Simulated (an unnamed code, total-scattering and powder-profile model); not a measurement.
# What does this PDF say?

The sample is crystalline BeAg. G(r) = 4πr[ρ(r) − ρ₀] is calculated in real space: each pair gives a Gaussian of variance (Ui + Uj)(1 − δ₂/r² + Qbroad²r²) and weight bi bj/⟨b⟩², damped by exp(−(Qdamp r)²/2) and cut at Qmax. Settings: X-ray weights (bi = Z), Uiso Ag 0.0059, Be 0.0092 Å², Qmax 25 Å⁻¹, Qdamp 0.04 Å⁻¹, Qbroad 0.01 Å⁻¹, δ₂ 2.5 Å², r up to 15.0 Å.

r in Å, G in Å⁻²: 0.90 -0.9, 1.00 -1.0, 1.10 -1.0, 1.20 -1.2, 1.30 -1.3, 1.40 -1.4, 1.50 -1.5, 1.60 -1.5, 1.70 -1.7, 1.80 -1.8, 1.90 -1.8, 2.00 -2.0, 2.10 -2.0, 2.20 -2.2, 2.30 -2.1, 2.40 -1.2, 2.50 0.6, 2.60 1.0, 2.70 -1.3, 2.80 1.6, 2.90 10.2, 3.00 9.9, 3.10 1.0, 3.20 -3.0, 3.30 -3.0, 3.40 -3.5, 3.50 -3.3, 3.60 -3.4, 3.70 -3.8, 3.80 -3.4, 3.90 -3.4, 4.00 0.8, 4.10 11.2, 4.20 14.2, 4.30 4.5, 4.40 -3.1, 4.50 -4.0, 4.60 -4.4, 4.70 -3.3, 4.80 -0.8, 4.90 1.2, 5.00 4.4, 5.10 5.9, 5.20 2.0, 5.30 -3.2, 5.40 -5.1, 5.50 -5.1, 5.60 -5.3, 5.70 -4.3, 5.80 -1.3, 5.90 0.7, 6.00 -1.5, 6.10 -4.9, 6.20 -5.1, 6.30 -3.5, 6.40 1.4, 6.50 12.2, 6.60 17.4, 6.70 7.8, 6.80 -3.1, 6.90 -5.9, 7.00 -4.3, 7.10 3.8, 7.20 13.2, 7.30 9.0, 7.40 -1.5, 7.50 -4.7, 7.60 -3.8, 7.70 -3.6, 7.80 -5.2, 7.90 -7.0, 8.00 -7.2, 8.10 -7.0, 8.20 -3.9, 8.30 0.4, 8.40 -0.3, 8.50 -3.8, 8.60 -3.3, 8.70 5.0, 8.80 14.3, 8.90 11.3, 9.00 -0.3, 9.10 -5.6, 9.20 -0.3, 9.30 6.1, 9.40 3.7, 9.50 -3.3, 9.60 -2.8, 9.70 4.4, 9.80 6.3, 9.90 -0.6, 10.00 -6.7, 10.10 -6.3, 10.20 -4.6, 10.30 -5.2, 10.40 -4.7, 10.50 0.8, 10.60 6.2, 10.70 2.9, 10.80 -3.1, 10.90 2.7, 11.00 14.0, 11.10 11.8, 11.20 1.0, 11.30 -3.6, 11.40 -5.4, 11.50 -8.2, 11.60 -9.1, 11.70 -8.3, 11.80 -7.2

**Question.** Assign the peaks at low r and give the coordination.

| maximum (Å) | G (Å⁻²) | heaviest pairs near it |
| --- | --- | --- |
| 2.56 | 1.3 | Ag–Be 2.554 Å, 8 per Ag on average |
| 2.95 | 11.8 | Ag–Ag 2.949 Å, 6 per Ag on average |
| 4.17 | 14.9 | Ag–Ag 4.170 Å, 12 per Ag on average |

Weights bi bj/⟨b⟩² an atom pair: Ag–Ag 3.40, Ag–Be 0.29, Be–Be 0.02.

Further pairs under 3.3 Å, not among the heaviest above: Be–Be 2.949 Å, 6 per Be.

Below the shortest distance G follows −4πρ₀r with ρ₀ = 0.0780 Å⁻³, a slope of -0.980 Å⁻³. The cut at Qmax adds ripples of period 2π/Qmax = 0.25 Å.

The structure:

Space group Pm-3m (no. 221), a = 2.9489 Å.

| site | atom | x | y | z |
| --- | --- | --- | --- | --- |
| 1a | Ag | 0 | 0 | 0 |
| 1b | Be | 1/2 | 1/2 | 1/2 |

The structure is made up (other elements in a known structure type) and was relaxed with DFT (PBE) in that symmetry; it need not be stable.

Measured cost: 1.3 s on 4 threads of Arm Neoverse V2, shared host (unnamed code, cell relaxation, PBE, BeAg, 2 atoms, k-mesh 9×9×9, cutoff 420 eV).

[A formula made up here can match a known compound.]
